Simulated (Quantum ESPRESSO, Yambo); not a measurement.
# Excitons of WSeS (2H monolayer (Janus)): kernels and approximations, part 2 of 5

How far does the k mesh set the exciton binding of WSeS (2H monolayer (Janus))?

Quantum ESPRESSO 7.5 and Yambo 5.3.0; PBE and many-body steps on it, plane waves. Known limits of the many-body steps: not at the basis limit; no spin-orbit coupling; bindings not settled in the k mesh.

So far. Step 4 (Screening and self-energy, 6×6×1 mesh, 90 bands …): The gap on the mesh goes from 1.70 eV to 2.67 eV, a correction of +0.97 eV. Step 5 (Empty states on the mesh, 6×6×1 mesh, 39 bands): On this mesh the gap is 1.695 eV.

## (7) Excitons

Optical absorption needs the electron-hole interaction, solved here in a basis of vertical transitions on the mesh.

This step: Bethe-Salpeter equation on PBE with a scissors shift, plane waves, norm-conserving pseudopotentials.

Input file bse2.in:

```
optics
bss
bse
em1s
dipoles
rim_cut
rim_w
RandQpts= 3000000
RandGvec= 100 RL
CUTGeo= "slab z"
RandGvecW= 9 RL
Chimod= "HARTREE"
BSKmod= "SEX"
BSEmod= "resonant"
BSSmod= "d"
BSENGexx= 20 Ry
BSENGBlk= 4 Ry
% BSEQptR
 1 | 1 |
%
% BSEBands
 20 | 26 |
%
% BEnRange
 0 | 5 | eV
%
% BDmRange
 0.05 | 0.05 | eV
%
BEnSteps= 101
% BLongDir
 1 | 0 | 0 |
%
% BndsRnXs
 14 | 39 |
%
NGsBlkXs= 4 Ry
% LongDrXs
 1 | 1 | 0 |
%
% KfnQP_E
 0.973 | 1.0 | 1.0 |
%
WRbsWF
FFTGvecs= 47 Ry
```

Started as:

```
$ OMP_NUM_THREADS=2 mpirun -n 2 yambo -F bse2.in -J bse2 -C bse2 > bse2.log
```

Output:

```text
 Yambo, version 5.3.0

 [02] CORE Variables Setup
 =========================

  [... cell, symmetries and grids as in the set-up ...]

  [02.05] Energies & Occupations
  ==============================

  [X] === General ===
  [X] Electronic Temperature                        :  0.000000  0.000000 [eV K]
  [X] Bosonic    Temperature                        :  0.000000  0.000000 [eV K]
  [X] Finite Temperature mode                       : no
  [X] El. density                                   :  0.30012E+24 [cm-3]
  [X] Fermi Level                                   :  1.528900 [eV]

  [X] === Gaps and Widths ===
  [X] Conduction Band Min                           :  1.695344 [eV]
  [X] Valence Band Max                              :  0.000000 [eV]
  [X] Filled Bands                                  :  22
  [X] Empty Bands                                   :   23   39
  [X] Direct Gap                                    :  1.695344 [eV]
  [X] Direct Gap localized at k                     :   7
  [X] Indirect Gap                                  :  1.695344 [eV]
  [X] Indirect Gap between kpts                     :   7   7
  [X] Last valence band width                       :  1.114245 [eV]
  [X] 1st conduction band width                     :  1.200663 [eV]

 [03] Transferred momenta grid and indexing
 ==========================================

 [BZ sampling] Q-grid is User defined and/or read from the database

 IBZ Q-points                                      :   7
 BZ  Q-points                                      :   36

 K/Q-points units:
 rlu = crystal or reduced units; cc = cartesian coordinates; iku = interal k-units

 Q [1]          [rlu]:  0.000000  0.000000  0.000000
 Q [2]          [rlu]:  0.29565E-16  0.16667       0.0000
 Q [3]          [rlu]:  0.59129E-16  0.33333       0.0000
 Q [4]          [rlu]: -0.88694E-16 -0.50000       0.0000
 Q [5]          [rlu]:  0.166667  0.166667  0.000000
 Q [6]          [rlu]:  0.166667  0.333333  0.000000
 Q [7]          [rlu]:  0.333333  0.333333  0.000000

  [03.01] X + BSE indexes
  =======================

   [03.01.01] Sigma indexes
   ========================

 [04] Coloumb potential Random Integration (RIM)
 ===============================================

 Performing RIM of v_slab

  [04.01] RIM initialization
  ==========================

  * Diagonal components only detected *

  8 x (sBL volume)        :  0.055716 [a.u.]
  sBZ random points       :  3000000
  Points outside the sBZ  :  24001124
  RL volume               :  0.250720 [a.u.]
  Integrated volume       :  0.250708 [a.u.]

  [04.02] RIM integrals
  =====================

  Gamma point sphere radius             :  0.046191 [a.u.]
  Points outside the sphere             :  2398760
  [Int_sBZ(q=0) 1/q^2]*(Vol_sBZ)^(-1/3) =:  7.607693
                                 should be <:  7.795600

  Summary of Coulomb integrals for non-metallic bands |Q|[au] RIM/Bare

  Q [1] 0.100000E-4 0.975896 * Q [2] 0.196720 1.060797
  Q [5] 0.340728 1.039449 * Q [3] 0.393439 1.031838
  Q [6] 0.520471 1.019524 * Q [4] 0.590159 1.015691
  Q [7] 0.681456 1.011505
  Non-periodic chartesian directions : none
  Optical renormalization            :  30.23562 [au]
  Polarizability dimension           : length

 [05] Coloumb potential CutOffslab
 =================================

 Cut directionsZ
 Slab Cutoff:Z
 Symmetry test passed : yes

 [06] External/Internal QP corrections
 =====================================

 [QP_apply] Action to be applied: USER defined scissor

  [06.01]  QP corrections report
  ==============================

  [K+QP] === General ===
  [K+QP] Electronic Temperature                     :  0.000000  0.000000 [eV K]
  [K+QP] Bosonic    Temperature                     :  0.000000  0.000000 [eV K]
  [K+QP] Finite Temperature mode                    : no
  [K+QP] El. density                                :  0.30012E+24 [cm-3]
  [K+QP] Fermi Level                                :  0.000000 [eV]

  [K+QP] === Gaps and Widths ===
[...]
[WARNING] [r,Vnl^pseudo] included in position and velocity dipoles.

  [WARNING] In case H contains other non local terms, these are neglected

 [08] Static Dielectric Matrix
 =============================

 [WR./bse2//ndb.em1s]------------------------------------------------------------
  Brillouin Zone Q/K grids (IBZ/BZ)                :    7   36    7   36
  RL vectors                                       :   5395 [WF]
  Coulomb cutoff potential                         : slab z
  Electronic Temperature                           :  0.000000 [K]
  Bosonic    Temperature                           :  0.000000 [K]
  Static diel. fun.  energies                      : Perdew, Burke & Ernzerhof(X)+Perdew, Burke & Ernzerhof(C)
  wavefunctions                                    : Perdew, Burke & Ernzerhof(X)+Perdew, Burke & Ernzerhof(C)
  Global Gauge                                     : length
  X matrix size                                    :  121
  X band range                                     :   14   39
  X e/h energy range                               : -1.000000 -1.000000 [eV]
  X Time ordering                                  : T
  X Hxc Kernel                                     : HARTREE
  X Drude frequency                                :  0.000000  0.000000
  X poles                                          :  100.0000 [o/o]
  RL vectors in the sum                            :   5395
  [r,Vnl] included                                 : yes
  Field direction                                  :  0.707107E-5  0.707107E-5   0.00000
  BZ energy Double Grid                            : no
  BZ energy DbGd points                            : 0
  BZ Q point size factor                           : -1.000000
  X Optical Averaged directions                    : none

 [09] Bethe Salpeter Equation driver
 ===================================

 [WARNING] Coulomb cutoff at q=0. Default/Suggested Lkind= bar

  [09.01] Bethe Salpeter Equation @q1
  ===================================

   [09.01.01] Transition pre-analysis @q1
   ======================================

   [09.01.02] Transition Groups build-up @q1
   =========================================

   [BSK] Transition groups (total):  14
   [BSK] Size (resonant):   432
   [BSK]         (total):   432
   [BSK] N. of matrices :  1

   [09.01.03] Loading Dipoles @q1
   ==============================

   [09.01.04] Independent Particles properties @q1
   ===============================================

   Optical renormalization       :  30.23562 [a.u.]
   Polarizability dimension      : length

   ==========================================================

   [BSE] Exchange components :  1549
   [BSE] Correlation components :   121   419

    [09.01.05.01] RIM-W interpolation
    =================================

    [WARNING] RIM-W works only for 2D semiconductors with slab cutoff
    Found compatible q grid: 2D
    q_min[ 1 ]:  0.16667      0.26111E-11   0.0000     [rlu]
     0.166667  0.083333  0.000000 [iku]
    q_min[ 2 ]:  0.29565E-16  0.16667       0.0000     [rlu]
     0.11833E-10  0.16667       0.0000     [iku]
    G-vectors :   9
    G-vectors loaded:   63
    Number of interpolated frequencies:  1

    Evaluating coefficients q = 0

    [09.01.05.02] RIM-W integrals
    =============================

    8 x (sBL volume)        :  0.055716 [a.u.]
    sBZ random points       :  3000000
    Points outside the sBZ  :  24001124
    RL volume               :  0.250720 [a.u.]
    Integrated volume       :  0.250708 [a.u.]

    [09.01.05.03] RIM integrals
    ===========================

    Comparison between head Wc = W - v averages: < Wc > [au] RIM-W/RIM

     < -Wc [Q = 1] > 0.418878E-1 0.618092E-4 * < -Wc [Q = 2] > 0.005354 0.005142
     < -Wc [Q = 3] > 0.917546E-3 0.898938E-3 * < -Wc [Q = 4] > 0.295999E-3 0.292446E-3
     < -Wc [Q = 5] > 0.001346 0.001312 * < -Wc [Q = 6] > 0.426906E-3 0.421863E-3
     < -Wc [Q = 7] > 0.193348E-3 0.191820E-3

    Comparison between head Wc = W - v averages: < Wc > [au] RIM-W/RIM

     < -Wc [G = 1,G`=0] > 0.418878E-1 0.618092E-4 * < -Wc [G = 2,G`=0] >-0.002791 0.000000
     < -Wc [G = 3,G`=0] >-0.002791 0.000000 * < -Wc [G = 4,G`=0] > 0.307798E-4  0.00000
     < -Wc [G = 5,G`=0] > 0.307776E-4  0.00000 * < -Wc [G = 6,G`=0] > 0.168472E-3  0.00000
     < -Wc [G = 7,G`=0] > 0.168472E-3  0.00000 * < -Wc [G = 8,G`=0] >-0.367398E-4  0.00000
     < -Wc [G = 9,G`=0] >-0.367394E-4  0.00000

    [09.01.05.04] Screened interaction header I/O
    =============================================

    [09.01.05.05] Main kernel loop
    ==============================

    [09.01.05.06] Wave-Function Phases
    ==================================

    [BSE] WF phases found       :  62.07483 [o/o]

   [09.01.06] BSE solver(s) @q1
   ============================

   [09.01.07] Diago Solver @q1
   ===========================

 [12] Game Over & Game summary
```

Hardware: 2 MPI ranks of Arm Neoverse V2, shared host.

Numbers from this step:

```yaml
transitions_in_the_window: 432
direct_gap_of_the_transition_levels: 2.668 eV
lowest_state: 1.910 eV
first_strong_exciton_over_a_fiftieth_of_the_strongest_listed: 1.910 eV
binding_of_the_lowest_state_below_the_direct_gap: 0.7587 eV
```

The lowest state lies at 1.910 eV, 0.759 eV under the direct gap.

Lines within 3 meV are set at the lowest of them, and the highest group, which the list may cut short, is left out. Exciton lines, with heights relative to the strongest:

```
position (eV)  lines merged  strength, relative
        1.910             2                 100
        2.681             2                  11
        2.686             2                  82
        2.696             1                 0.0
        2.701             1                 0.0
        2.727             2                 6.2
        2.735             1                 0.0
        2.739             2                 0.5
        2.755             1                 0.0
        2.973             1                 0.1
        2.990             2                  66
        3.002             2                 2.5
        3.034             1                 0.0
        3.042             2                 1.3
```

Sheet polarisability (bohr); field along x; broadening 0.05 eV; transition window only. Limits: finite bands, cutoff and mesh; no spin-orbit coupling; exciton not shown settled in the k mesh. Table of Im polarisability of the sheet by photon energy; read off at these points:

```
photon energy (eV)     BSE  no electron-hole interaction
              0.00  0.0894                        0.0530
              0.15   0.100                        0.0576
              0.25   0.108                        0.0610
              0.40   0.123                        0.0668
              0.55   0.142                        0.0736
              0.70   0.167                        0.0815
              0.80   0.188                        0.0876
              0.95   0.229                        0.0984
              1.10   0.289                         0.112
              1.20   0.347                         0.122
              1.35   0.489                         0.141
              1.50   0.784                         0.167
              1.60    1.22                         0.189
              1.75    3.71                         0.233
              1.90    37.3                         0.300
              2.05    5.01                         0.412
              2.15    2.32                         0.538
              2.30    1.74                         0.926
              2.45    2.64                          2.24
              2.55    5.62                          6.36
              2.70    37.1                          29.1
              2.85    8.27                          3.32
              2.95    21.2                          1.84
              3.00    33.2                          1.60
              3.10    25.2                          1.50
              3.20    31.6                          1.84
              3.25    27.1                          2.27
              3.40    22.6                          8.38
              3.50    10.7                          34.8
              3.65    26.9                          8.49
              3.75    40.1                          25.3
              3.80    33.4                          42.8
              3.90    14.0                          12.2
              4.05    11.5                          24.0
              4.20    9.81                          18.7
              4.30    22.9                          9.62
              4.45    15.2                          22.3
              4.60    10.1                          26.9
              4.75    5.41                          14.0
              4.85    8.59                          14.5
              5.00    3.53                          10.3
```

## (8) Triplet (no exchange term)

bse3.in, as its differences from bse2.in of step 7:

```diff
@@ -15,3 +15,3 @@
 BSSmod= "d"
-BSENGexx= 20 Ry
+BSENGexx= 1 RL
 BSENGBlk= 4 Ry
```

Started as:

```
$ OMP_NUM_THREADS=2 mpirun -n 2 yambo -F bse3.in -J bse3,bse2_W -C bse3 > bse3.log
```

Output:

```text
 Yambo, version 5.3.0

 [02] CORE Variables Setup
 =========================

  [... cell, symmetries and grids as in the set-up ...]

  [02.05] Energies & Occupations
  ==============================

  [X] === General ===
  [X] Electronic Temperature                        :  0.000000  0.000000 [eV K]
  [X] Bosonic    Temperature                        :  0.000000  0.000000 [eV K]
  [X] Finite Temperature mode                       : no
  [X] El. density                                   :  0.30012E+24 [cm-3]
  [X] Fermi Level                                   :  1.528900 [eV]

  [X] === Gaps and Widths ===
  [X] Conduction Band Min                           :  1.695344 [eV]
  [X] Valence Band Max                              :  0.000000 [eV]
  [X] Filled Bands                                  :  22
  [X] Empty Bands                                   :   23   39
  [X] Direct Gap                                    :  1.695344 [eV]
  [X] Direct Gap localized at k                     :   7
  [X] Indirect Gap                                  :  1.695344 [eV]
  [X] Indirect Gap between kpts                     :   7   7
  [X] Last valence band width                       :  1.114245 [eV]
  [X] 1st conduction band width                     :  1.200663 [eV]

 [03] Transferred momenta grid and indexing
 ==========================================

 IBZ Q-points                                      :   7
 BZ  Q-points                                      :   36

 K/Q-points units:
 rlu = crystal or reduced units; cc = cartesian coordinates; iku = interal k-units

 Q [1]          [rlu]:  0.000000  0.000000  0.000000
 Q [2]          [rlu]:  0.29565E-16  0.16667       0.0000
 Q [3]          [rlu]:  0.59129E-16  0.33333       0.0000
[...]

 [12] Game Over & Game summary
[key lines of the parts left out:]
```

The lowest triplet lies at 1.864 eV; without spin-orbit coupling triplets are dark, so no spectrum is read.

## (9) Empty states on the mesh, 9×9×1 mesh, 39 bands

This step: Quantum ESPRESSO 7.5; DFT, PBE, plane waves, norm-conserving pseudopotentials.

Input file pw.in:

```
&control
  calculation = 'nscf'
  prefix = 'x'
  outdir = 'o'
  pseudo_dir = 'pseudo'
/
&system
  ibrav = 0
  nat = 3
  ntyp = 3
  ecutwfc = 104.0
  nbnd = 39
  force_symmorphic = .true.
/
&electrons
  conv_thr = 1e-9
  electron_maxstep = 80
  diago_full_acc = .true.
  diago_thr_init = 5e-6
/
ATOMIC_SPECIES
  W 183.84 W.upf
  S 32.06 S.upf
  Se 78.971 Se.upf
CELL_PARAMETERS angstrom
  3.2527569928 -0.0000000002 0.0000000000
  -1.6263784962 2.8169701882 0.0000000000
  0.0000000000 0.0000000000 16.0000000000
ATOMIC_POSITIONS crystal
  W 0.3333333333 0.6666666667 0.5036943761
  S 0.6666666667 0.3333333333 0.5997470184
  Se 0.6666666667 0.3333333333 0.3965586055
K_POINTS automatic
  9 9 1 0 0 0
```

Started as:

```
$ OMP_NUM_THREADS=1 mpirun -n 4 pw.x -nk 4 -in pw.in > pw.out
```

Output:

```text
[banner, memory and clock lines left out]
Program PWSCF v.7.5 starts

     Atomic positions and unit cell read from directory:
     o/x.save/

     Message from routine setup:
     using ibrav=0 with symmetry is DISCOURAGED, use correct ibrav instead

     G-vector sticks info

     bravais-lattice index     =            0
     lattice parameter (alat)  =       6.1468  a.u.
     unit-cell volume          =     989.3511 (a.u.)^3
     number of atoms/cell      =            3
     number of atomic types    =            3
     number of electrons       =        44.00
[...]
11.0516  11.9764  12.6627  13.0034  14.0123  14.4576  14.7220

          k = 0.0000 0.2566 0.0000 ( 17663 PWs)   bands (ev):

  -206.3350-145.8337-145.8337-145.7891 -72.5196 -46.0288 -46.0267 -45.9909
[...]
-2.6541  -1.8411  -0.9840  -0.1470  -0.0755   0.8922   3.5774   4.0747
     4.4458   5.3943   6.8516   7.5609   8.1650   9.2792  10.2374  10.4749
    11.0077  12.3020  13.0650  13.7017  13.8297  14.5881  14.8074

          k = 0.0000 0.3849 0.0000 ( 17727 PWs)   bands (ev):

     [... further k-points ...]

     highest occupied, lowest unoccupied level (ev):     1.5289    3.2242

     XML data file, pseudopotentials, collected wavefunctions
```

The job ended after 11 s (4 MPI ranks; peak memory 0.66 GiB).

Numbers from this step:

| Property | Result |
| --- | --- |
| gap | 1.695 eV |
| k of the valence top | 0.3333, 0.3333, 0 |
| k of the conduction bottom | 0.3333, 0.3333, 0 |
| least direct gap | 1.695 eV |
| k points computed | 12 |
| lowest point of the top converged band, above the valence top | 12.25 eV |

On this mesh the gap is 1.695 eV.

[end of part 2 of 5]

[Paths, hosts, dates, memory and timing lines, banners, echoed tables and standing remarks are left out of the program output.]

[Logs are printed without paths, hosts, clocks, repeated set-up lines and the standing remarks that a program may print on its own settings, such as how far it seeks lower states.]

[Runs of the session that timed out or met a known fault of the program may be left out.]

[Hosts, paths, dates, database ids (printed as entryN), source tags and the programs' standing remarks are cut or masked in the printed files.]
